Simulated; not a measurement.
# A ladder of settings on liquid Al at 1500 K (239 atoms), part 2 of 3

One fixed geometry of liquid Al at 1500 K (239 atoms) is solved on a ladder of settings. A setting counts as converged where the r.m.s. difference of forces stays under 1 % of the r.m.s. force.

Kohn-Sham DFT, PBE, PAW (set soft_2), plane waves.

The cell: 239 Al. The network of bonds at the start is that of the classical potential that made the cell. The Brillouin zone is sampled at Γ only, in a cell whose shortest periodic width is 17 Å.

So far. Step 3 (Spin polarised): Forces differ from the reference by 0.004 meV/Å r.m.s., 4.0e-4 % of their size. It took 5.7 min and 14 cycles; the reference's time can't be set against it, since the two runs asked for unlike analyses. The run ended on the unpolarised solution; from a start without moments that doesn't show that none is preferred.

## (5) Support functions medium

The cell is solved in localised support functions.

This step: Kohn-Sham DFT, PBE, PAW (set soft_2), localised support functions (medium).

Contents of input.yaml:

```yaml
crystal:
  lattice:
    - [16.80831, 0.0, 0.0]
    - [0.0, 16.80831, 0.0]
    - [0.0, 0.0, 16.80831]
  atoms:
    [... the 239 atom lines of step 2 ...]
kpoints:
  mp_grid: { grid: [1, 1, 1] }
hamiltonian:
  xc: pbe
scf:
  occupations: { method: cold, width: 0.15 }
  eigensolver: { kind: { support_functions: { accuracy: medium } } }
  mixing: { beta: 0.4 }
  max_iter: 150
output:
  forces: true
  stress: true
  populations: true
  dos:
    method: { smearing: { sigma: 0.08 } }
    de: 0.1
    projected: { site_lists: { Al: [Al] } }
```

Launch:

```bash
> dft run input.yaml --threads 4 --pin off --max-ram 15872MiB --backend cpu --events-out ev --progress --plain --runs-dir out
```

Numbers of over 12 decimals in the logs are rounded to 6 here.

Log:

```text
Warning: scf.eigensolver.kind.support_functions: disabling space-group detection — the functions' gradient is summed over unrotated k-points, so no spatial operation reduces the k-mesh or symmetrises the density; time reversal is kept, so that k and −k are solved as one point where they differ and the mesh holds both, and exact exchange and, on two spinor components, a DFT+U term hold to it where the run has them: [...]
settings of this run that can trade accuracy for cost: scf.eigensolver.kind.support_functions [...]
[...]
Crystal: 239 atoms, lattice volume = 4748.672 Å³
Basis set: ecut = 420 eV, 92589 PW (Γ), exchange–correlation on 240×240×240 points (8 copies of the dense FFT grid, shifted against one another)
Bands: 431, of which v1, the nominal top of the filled ones, is band 359 counted from 1 (358 counted from 0)
Symmetry: 1 space group operations
k-points: 1
[...]
SCF iter   1: F=—  HF=-128286.682133 eV  |F-HF|=—  |Δ(HF+E_count)|=         —  Δρ=2.12e-2  dr2=1.24e2  ethr=1.00e-1
[...]
SCF iter  11: F=—  HF=-128366.335247 eV  |F-HF|=—  |Δ(HF+E_count)|=   5.09e-3  S|Δr|=    0.00e0  Δρ=1.36e-5  dr2=2.53e-5  ethr=9.33e-9  κ⁻¹=2.1e-6(r=7)
SCF iter  12: F=-128366.339032 eV  HF=-128366.339033 eV  |F-HF|=6.77e-7  |Δ(HF+E_count)|=   3.79e-3  S|Δr|=    0.00e0  Δρ=5.50e-6  dr2=2.85e-6  ethr=3.53e-9
SCF 1 converged in 12 iterations: F = -128366.384871 eV  dr2 = 2.85e-6
[...]
output.dos: on the support functions the solved levels are converged up to 0.624 eV from the Fermi level, so that the curves end at 0.159 eV, below the run's highest bands: a larger scf.n_extra_bands or scf.max_iter (beside forces or a stress its default or more) can extend them
SCF converged after 12 iterations
[...]
Free energy (F): -128366.384871 eV
[...]
Internal energy: -128366.345658 eV  (E = F + TS)
E sigma→0 (E₀):  -128366.371800 eV
Entropy (-TS):   -0.039213 eV (-0.164 meV/atom)
Fermi energy:    5.863123 eV
[...]
Σ components = -128366.384871   (vs F -128366.384871, Δ=0.00e0)
--- Forces (eV/Å), atoms counted from 1 ---
  atom   1  Al    -0.37289904     0.38152662     0.86478895
  atom   2  Al    -0.19937506     0.67862953    -0.23471946
  atom   3  Al     1.13201651     0.17735864    -0.79884217
  atom   4  Al     1.01972037     0.78538141    -0.19072368
[...]
atom 239  Al    -1.24071440     0.78322992     0.07462170
  max |Σ_I F_I| component: 4.74e-3 eV/Å
--- Stress (GPa, compression-positive) ---
        0.876174      -0.229043       0.414683
       -0.229043       2.701495      -0.005755
        0.414683      -0.005755       1.964078
  P = ⅓ Tr σ = 1.8472 GPa (18.472 kbar)
--- Band table (eV) ---
[...]
guard bands above this table: 36 of the run's 431 bands (output.publish_guard_bands: true publishes all)
--- Löwdin populations: 239 sites ---
  site symbol       q [e]
     0     Al      2.9260
     1     Al      2.9512
     2     Al      2.9223
[...]
238     Al      3.0163
  spilling = 0.012326 (of n_electrons = 717.000000)
[...]
```

The job ended after 2.8 min (4 threads of Arm Neoverse V2, shared host; peak memory 5.1 GiB).

The program notes that the band table was not solved further than the SCF left it and it switched symmetry off.

Keys that differ from the reference: support_functions.accuracy = "medium", scf.max_iter = 150 and scf.mixing.beta = 0.4.

Forces differ from the reference by 0.32 meV/Å r.m.s., 0.033 % of their size, well within a tolerance of 1 %; the energy by -0.60 meV/atom.

## (6) Functional BLYP

BLYP pairs Becke exchange with LYP correlation, a common choice for molecules and liquids; it tends to underbind solids.

This step: Kohn-Sham DFT, BLYP, PAW (set soft_2), plane waves.

input.yaml, the sections that differ from step 5:

```yaml
hamiltonian:
  xc: blyp
scf:
  occupations: { method: cold, width: 0.15 }
output:
  forces: true
  stress: true
  populations: intrinsic
  dos:
    method: { smearing: { sigma: 0.08 } }
    de: 0.1
    projected: { site_lists: { Al: [Al] } }
  eigenvalues: true
# crystal, kpoints: as in step 5
```

Log:

```text
[...]
Crystal: 239 atoms, lattice volume = 4748.672 Å³
Basis set: ecut = 420 eV, 92589 PW (Γ), exchange–correlation on 240×240×240 points (8 copies of the dense FFT grid, shifted against one another)
Bands: 598, of which v1, the nominal top of the filled ones, is band 359 counted from 1 (358 counted from 0)
Symmetry: 1 space group operations
[...]
k-points: 1
[...]
SCF iter   1: F=—  HF=-129119.710501 eV  |F-HF|=—  |Δ(HF+E_count)|=         —  Δρ=5.99e-3  dr2=3.90e0  ethr=1.77e-3  ⟨swp⟩=7.0  Hψ=3034  notcnv=0
[...]
SCF iter   9: F=—  HF=-129118.912298 eV  |F-HF|=—  |Δ(HF+E_count)|=   7.30e-7  S|Δr|=    0.00e0  Δρ=1.13e-6  dr2=2.77e-7  ethr=3.84e-10  ⟨swp⟩=2.0  Hψ=622  notcnv=0
SCF iter  10: F=-129118.912298 eV  HF=-129118.912298 eV  |F-HF|=3.38e-9  |Δ(HF+E_count)|=   5.75e-8  S|Δr|=    0.00e0  Δρ=4.40e-7  dr2=3.33e-8  ethr=1.39e-11  ⟨swp⟩=15.0  Hψ=3379  notcnv=0
SCF 1 converged in 10 iterations: F = -129118.912298 eV  dr2 = 3.33e-8
[...]
SCF converged after 10 iterations
[...]
Free energy (F): -129118.912298 eV
[...]
Internal energy: -129118.854011 eV  (E = F + TS)
E sigma→0 (E₀):  -129118.892869 eV
Entropy (-TS):   -0.058287 eV (-0.244 meV/atom)
Fermi energy:    6.332563 eV
[...]
Σ components = -129118.912298   (vs F -129118.912298, Δ=0.00e0)
--- Forces (eV/Å), atoms counted from 1 ---
  atom   1  Al    -0.49658930     0.45124721     0.72617817
  atom   2  Al    -0.11172586     0.70608773    -0.06989429
  atom   3  Al     1.07173348     0.13167374    -0.74646575
  atom   4  Al     0.88395696     0.69802914    -0.22362598
[...]
atom 239  Al    -1.06016582     0.81200627     0.02347576
  max |Σ_I F_I| component: 4.64e-6 eV/Å
--- Stress (GPa, compression-positive) ---
        4.283255      -0.116148       0.333941
       -0.116148       5.928502       0.053124
        0.333941       0.053124       5.230961
  P = ⅓ Tr σ = 5.1476 GPa (51.476 kbar)
--- Band table (eV) ---
[...]
--- intrinsic populations: 239 sites ---
  site symbol       q [e]
     0     Al      2.9612
     1     Al      2.9813
     2     Al      2.9702
[...]
238     Al      3.0470
  spilling = -0.000000 (of n_electrons = 717.000000)
```

It took 2.3 min on 4 threads; peak memory 6.8 GiB.

Forces differ from the reference by 97 meV/Å r.m.s., 9.9 % of their size; the pressure by +3.3 GPa.

## (7) Functional r2SCAN (500 eV)

The meta-GGA r2SCAN uses the kinetic energy density as well as the density and its gradient. Besides, the cutoff goes from 420 to 500 eV.

This step: Kohn-Sham DFT, r2SCAN, PAW (set soft_2), plane waves.

input.yaml, the sections that differ from step 6:

```yaml
hamiltonian:
  xc: r2scan
output:
  forces: true
  stress: true
  populations: true
  dos:
    method: { smearing: { sigma: 0.1 } }
    de: 0.1
    projected: { site_lists: { Al: [Al] } }
  eigenvalues: true
# crystal, kpoints, scf: as in step 6
```

Log:

```text
[...]
Crystal: 239 atoms, lattice volume = 4748.672 Å³
Basis set: ecut = 500 eV, 120665 PW (Γ), exchange–correlation on 500×500×500 points (64 copies of the dense FFT grid, shifted against one another)
Bands: 598, of which v1, the nominal top of the filled ones, is band 359 counted from 1 (358 counted from 0)
Symmetry: 1 space group operations
[...]
k-points: 1
[...]
SCF iter   1: F=—  HF=-129044.622404 eV  |F-HF|=—  |Δ(HF+E_count)|=         —  Δρ=3.64e-3  dr2=1.86e0  dr2_τ=8.82e-1  ethr=1.77e-3  ⟨swp⟩=7.0  Hψ=3162  notcnv=0
[...]
SCF iter   7: F=—  HF=-129046.175560 eV  |F-HF|=—  |Δ(HF+E_count)|=   1.24e-3  S|Δr|=    0.00e0  Δρ=2.64e-6  dr2=8.37e-7  dr2_τ=1.93e-9  ethr=2.67e-9  ⟨swp⟩=2.0  Hψ=960  notcnv=0  defer=57
SCF iter   8: F=-129046.175561 eV  HF=-129046.175561 eV  |F-HF|=2.10e-8  |Δ(HF+E_count)|=   5.05e-7  S|Δr|=    0.00e0  Δρ=7.92e-7  dr2=7.37e-8  dr2_τ=1.48e-10  ethr=1.39e-11  ⟨swp⟩=19.0  Hψ=3480  notcnv=0
SCF 1 converged in 8 iterations: F = -129046.175561 eV  dr2 = 7.37e-8
[...]
SCF converged after 8 iterations
[...]
Free energy (F): -129046.175561 eV
[...]
Internal energy: -129046.138092 eV  (E = F + TS)
E sigma→0 (E₀):  -129046.163071 eV
Entropy (-TS):   -0.037469 eV (-0.157 meV/atom)
Fermi energy:    5.897509 eV
[...]
Σ components = -129046.175561   (vs F -129046.175561, Δ=0.00e0)
--- Forces (eV/Å), atoms counted from 1 ---
  atom   1  Al    -0.40808180     0.48629604     0.74370359
  atom   2  Al    -0.14324918     0.69562193    -0.19679835
  atom   3  Al     1.07086914     0.10781183    -0.81003790
  atom   4  Al     1.09677439     0.73779607    -0.20491494
[...]
atom 239  Al    -1.21175849     0.81232057     0.04076761
  max |Σ_I F_I| component: 3.45e-5 eV/Å
--- Stress (GPa, compression-positive) ---
       -0.538921      -0.219156       0.421914
       -0.219156       1.365495       0.012474
        0.421914       0.012474       0.582703
  P = ⅓ Tr σ = 0.4698 GPa (4.698 kbar)
--- Band table (eV) ---
[...]
--- Löwdin populations: 239 sites ---
  site symbol       q [e]
     0     Al      2.9197
     1     Al      2.9499
     2     Al      2.9193
[...]
238     Al      3.0147
  spilling = 0.013777 (of n_electrons = 717.000000)
```

The job ended after 4.7 min (4 threads; peak memory 13 GiB).

The program notes that it cut back its work space to fit the memory limit.

Forces differ from the reference by 52 meV/Å r.m.s., 5.3 % of their size; the pressure by -1.4 GPa. It took 4.7 min and 8 cycles; the reference's time can't be set against it, since the two runs asked for unlike analyses.

## (8) Dispersion D4

Semilocal functionals miss long-range dispersion, so a term for it is added. Such a term doesn't depend on the density, so the levels stay.

This step: Kohn-Sham DFT, PBE+D4, PAW (set soft_2), plane waves.

input.yaml, the sections that differ from step 7:

```yaml
hamiltonian:
  xc: pbe
  dispersion: d4
output:
  forces: true
  stress: true
  populations: intrinsic
  dos:
    method: { smearing: { sigma: 0.15 } }
    de: 0.1
    projected: { site_lists: { Al: [Al] } }
  eigenvalues: true
# crystal, kpoints, scf: as in step 7
```

Log:

```text
[...]
Crystal: 239 atoms, lattice volume = 4748.672 Å³
Basis set: ecut = 420 eV, 92589 PW (Γ), exchange–correlation on 240×240×240 points (8 copies of the dense FFT grid, shifted against one another)
Bands: 598, of which v1, the nominal top of the filled ones, is band 359 counted from 1 (358 counted from 0)
Symmetry: 1 space group operations
[...]
k-points: 1
[...]
SCF iter   1: F=—  HF=-128435.696743 eV  |F-HF|=—  |Δ(HF+E_count)|=         —  Δρ=2.37e-3  dr2=1.56e0  ethr=1.77e-3  ⟨swp⟩=7.0  Hψ=3589  notcnv=0
[...]
SCF iter   8: F=—  HF=-128435.556316 eV  |F-HF|=—  |Δ(HF+E_count)|=   4.41e-7  S|Δr|=    0.00e0  Δρ=9.65e-7  dr2=1.84e-7  ethr=1.73e-10  ⟨swp⟩=2.0  Hψ=545  notcnv=0
SCF iter   9: F=-128435.556316 eV  HF=-128435.556316 eV  |F-HF|=2.92e-9  |Δ(HF+E_count)|=   9.71e-8  S|Δr|=    0.00e0  Δρ=3.42e-7  dr2=3.31e-8  ethr=1.39e-11  ⟨swp⟩=15.0  Hψ=3281  notcnv=0
WARN: dispersion: an atom stands within reach of a switch of its C6 between two reference coordination numbers of its element: through that C6 alone, e_disp changes by 0.025 eV or more while the distances to its neighbours run over a stretch of 0.05 Å that contains this geometry (sites counted from 0 in the run's list of atoms or, [...]
SCF 1 converged in 9 iterations: F = -128435.556316 eV  dr2 = 3.31e-8
[...]
SCF converged after 9 iterations
[...]
Free energy (F): -128435.556316 eV
[...]
Internal energy: -128435.515823 eV  (E = F + TS)
E sigma→0 (E₀):  -128435.542819 eV
Entropy (-TS):   -0.040493 eV (-0.169 meV/atom)
Fermi energy:    5.862968 eV
[...]
Σ components = -128435.556316   (vs F -128435.556316, Δ=0.00e0)
--- Forces (eV/Å), atoms counted from 1 ---
  atom   1  Al    -0.36588721     0.38453643     0.86821869
  atom   2  Al    -0.19774462     0.68338971    -0.23488861
  atom   3  Al     1.12349954     0.17733458    -0.78327061
  atom   4  Al     1.02262903     0.78515299    -0.19408214
[...]
atom 239  Al    -1.40415838     0.39591729     0.19418055
  max |Σ_I F_I| component: 1.21e-5 eV/Å
--- Stress (GPa, compression-positive) ---
       -1.324204      -0.186395       0.426018
       -0.186395       0.541478       0.010597
        0.426018       0.010597      -0.247892
  P = ⅓ Tr σ = -0.3435 GPa (-3.435 kbar)
--- Band table (eV) ---
[...]
--- intrinsic populations: 239 sites ---
  site symbol       q [e]
     0     Al      2.9650
     1     Al      2.9839
     2     Al      2.9638
[...]
238     Al      3.0457
  spilling = 0.000000 (of n_electrons = 717.000000)
```

Run time: 2.5 min. Hardware: 4 threads; peak memory 6.8 GiB.

The program notes that the dispersion model switches parameters near this geometry.

Forces differ from the reference by 36 meV/Å r.m.s., 3.6 % of their size; the pressure by -2.2 GPa. The program warns that the dispersion model switches parameters near this geometry, so part of the change in forces and pressure may be an artefact.

## (9) Cutoff 300 eV

The basis is cut, and this run measures the price in accuracy. It goes from 420 to 300 eV.

This step: Kohn-Sham DFT, PBE, PAW (set soft_2), plane waves.

Changes to input.yaml since step 8:

```diff
@@ -11,3 +11,2 @@
   xc: pbe
-  dispersion: d4
 scf:
@@ -23 +22,3 @@
   eigenvalues: true
+basis:
+  ecutwfc: "300 eV"
```

Log:

```text
[...]
Crystal: 239 atoms, lattice volume = 4748.672 Å³
Basis set: ecut = 300 eV, 56019 PW (Γ), exchange–correlation on 192×192×192 points (8 copies of the dense FFT grid, shifted against one another)
Bands: 598, of which v1, the nominal top of the filled ones, is band 359 counted from 1 (358 counted from 0)
Symmetry: 1 space group operations
[...]
k-points: 1
[...]
SCF iter   1: F=—  HF=-128359.235065 eV  |F-HF|=—  |Δ(HF+E_count)|=         —  Δρ=2.54e-3  dr2=1.56e0  ethr=1.77e-3  ⟨swp⟩=7.0  Hψ=3562  notcnv=0
[...]
SCF iter   9: F=-128359.145461 eV  HF=-128359.145461 eV  |F-HF|=3.54e-9  |Δ(HF+E_count)|=   1.08e-7  S|Δr|=    0.00e0  Δρ=5.49e-7  dr2=5.87e-8  ethr=1.39e-11  ⟨swp⟩=14.0  Hψ=3139  notcnv=0
SCF 1 converged in 9 iterations: F = -128359.145461 eV  dr2 = 5.87e-8
[...]
SCF converged after 9 iterations
[...]
Free energy (F): -128359.145461 eV
[...]
Internal energy: -128359.104843 eV  (E = F + TS)
E sigma→0 (E₀):  -128359.131921 eV
Entropy (-TS):   -0.040618 eV (-0.170 meV/atom)
Fermi energy:    5.875342 eV
[...]
--- Forces (eV/Å), atoms counted from 1 ---
  atom   1  Al    -0.35592974     0.35888509     0.88851077
  atom   2  Al    -0.18754490     0.67388615    -0.24603018
  atom   3  Al     1.14543520     0.19281637    -0.81157654
  atom   4  Al     1.01944815     0.78344676    -0.17960298
  atom   5  Al    -1.09846520     1.84331565     2.07573783
  atom   6  Al     0.23189481     0.19408939    -0.13595852
  atom   7  Al     0.44203151     0.38782095    -0.19449362
  atom   8  Al     0.22675036     2.31181389    -2.13363719
  atom   9  Al     0.42736899     0.04517835     0.21666315
  atom  10  Al     1.14991197     0.28114442     1.66527190
  atom  11  Al     0.60096933     0.09641179    -0.24412236
  atom  12  Al    -0.41188369     0.85254667    -0.53981824
  atom  13  Al    -0.24267210     0.83705596    -0.47911541
  atom  14  Al     2.01759240    -0.62683324     1.08876983
[...]
atom 238  Al     0.05383342     0.31664881     0.02843299
  atom 239  Al    -1.25981172     0.79290288     0.09470397
  max |Σ_I F_I| component: 1.35e-4 eV/Å
--- Stress (GPa, compression-positive) ---
        1.106899      -0.244402       0.423646
       -0.244402       2.930744      -0.011260
        0.423646      -0.011260       2.187668
  P = ⅓ Tr σ = 2.0751 GPa (20.751 kbar)
--- Band table (eV) ---
[...]
--- intrinsic populations: 239 sites ---
  site symbol       q [e]
     0     Al      2.9650
     1     Al      2.9839
     2     Al      2.9640
[...]
238     Al      3.0457
  spilling = 0.000000 (of n_electrons = 717.000000)
```

It took 92 s on 4 threads; peak memory 4.3 GiB; 5.9 min of CPU time.

Forces differ from the reference by 12 meV/Å r.m.s., 1.3 % of their size, over a tolerance of 1 %; the energy by +30 meV/atom and the pressure by +0.23 GPa. The setting is coarser than the default on purpose.

## (10) Support functions high

The cell is solved in localised support functions.

This step: Kohn-Sham DFT, PBE, PAW (set soft_2), localised support functions (high).

input.yaml, the sections that differ from step 9:

```yaml
scf:
  occupations: { method: cold, width: 0.15 }
  eigensolver: { kind: { support_functions: { accuracy: high } } }
  mixing: { beta: 0.4 }
  max_iter: 150
output:
  forces: true
  stress: true
  populations: true
  dos:
    method: { smearing: { sigma: 0.1 } }
    de: 0.1
    projected: { site_lists: { Al: [Al] } }
# crystal, kpoints, hamiltonian: as in step 9
# basis: removed
```

Log:

```text
[...]
Crystal: 239 atoms, lattice volume = 4748.672 Å³
Basis set: ecut = 420 eV, 92589 PW (Γ), exchange–correlation on 240×240×240 points (8 copies of the dense FFT grid, shifted against one another)
Bands: 431, of which v1, the nominal top of the filled ones, is band 359 counted from 1 (358 counted from 0)
Symmetry: 1 space group operations
k-points: 1
[...]
SCF iter   1: F=—  HF=-128300.378574 eV  |F-HF|=—  |Δ(HF+E_count)|=         —  Δρ=2.20e-2  dr2=1.28e2  ethr=1.00e-1
[...]
SCF iter  17: F=—  HF=-128366.380563 eV  |F-HF|=—  |Δ(HF+E_count)|=   1.92e-4  S|Δr|=    0.00e0  Δρ=5.70e-7  dr2=2.61e-8  ethr=6.21e-12  κ⁻¹=6.2e-6(r=7)
SCF iter  18: F=-128366.380713 eV  HF=-128366.380713 eV  |F-HF|=1.76e-9  |Δ(HF+E_count)|=   1.51e-4  S|Δr|=    0.00e0  Δρ=2.62e-7  dr2=6.99e-9  ethr=3.64e-12
SCF 1 converged in 18 iterations: F = -128366.385294 eV  dr2 = 6.99e-9
[...]
SCF converged after 18 iterations
[...]
Free energy (F): -128366.385294 eV
[...]
Internal energy: -128366.345094 eV  (E = F + TS)
E sigma→0 (E₀):  -128366.371894 eV
Entropy (-TS):   -0.040200 eV (-0.168 meV/atom)
Fermi energy:    5.862792 eV
[...]
Σ components = -128366.385294   (vs F -128366.385294, Δ=0.00e0)
--- Forces (eV/Å), atoms counted from 1 ---
  atom   1  Al    -0.37330605     0.38165066     0.86494685
  atom   2  Al    -0.19922781     0.67872829    -0.23441720
  atom   3  Al     1.13266478     0.17735434    -0.79903040
  atom   4  Al     1.01957607     0.78588979    -0.19063073
[...]
atom 239  Al    -1.24075961     0.78306282     0.07449943
  max |Σ_I F_I| component: 2.81e-4 eV/Å
--- Stress (GPa, compression-positive) ---
        0.874773      -0.228904       0.414627
       -0.228904       2.700009      -0.005669
        0.414627      -0.005669       1.962498
  P = ⅓ Tr σ = 1.8458 GPa (18.458 kbar)
--- Band table (eV) ---
[...]
--- Löwdin populations: 239 sites ---
  site symbol       q [e]
     0     Al      2.9260
     1     Al      2.9512
     2     Al      2.9223
[...]
238     Al      3.0163
  spilling = 0.012332 (of n_electrons = 717.000000)
[...]
```

Elapsed: 11 min, on 4 threads; peak memory 11 GiB; 44 min of CPU time.

Keys that differ from the reference: support_functions.accuracy = "high", scf.max_iter = 150 and scf.mixing.beta = 0.4.

Forces differ from the reference by 0.21 meV/Å r.m.s., 0.022 % of their size, well within a tolerance of 1 %; the energy by -0.60 meV/atom. It took 11 min and 18 cycles; the reference's time can't be set against it, since the two runs asked for unlike analyses.

[end of part 2 of 3]

[Logs are printed without paths, hosts, clocks, repeated set-up lines and the standing remarks that a program may print on its own settings, such as how far it seeks lower states.]

[Hosts, paths, dates, database ids (printed as entryN), source tags and the programs' standing remarks are cut or masked in the printed files.]
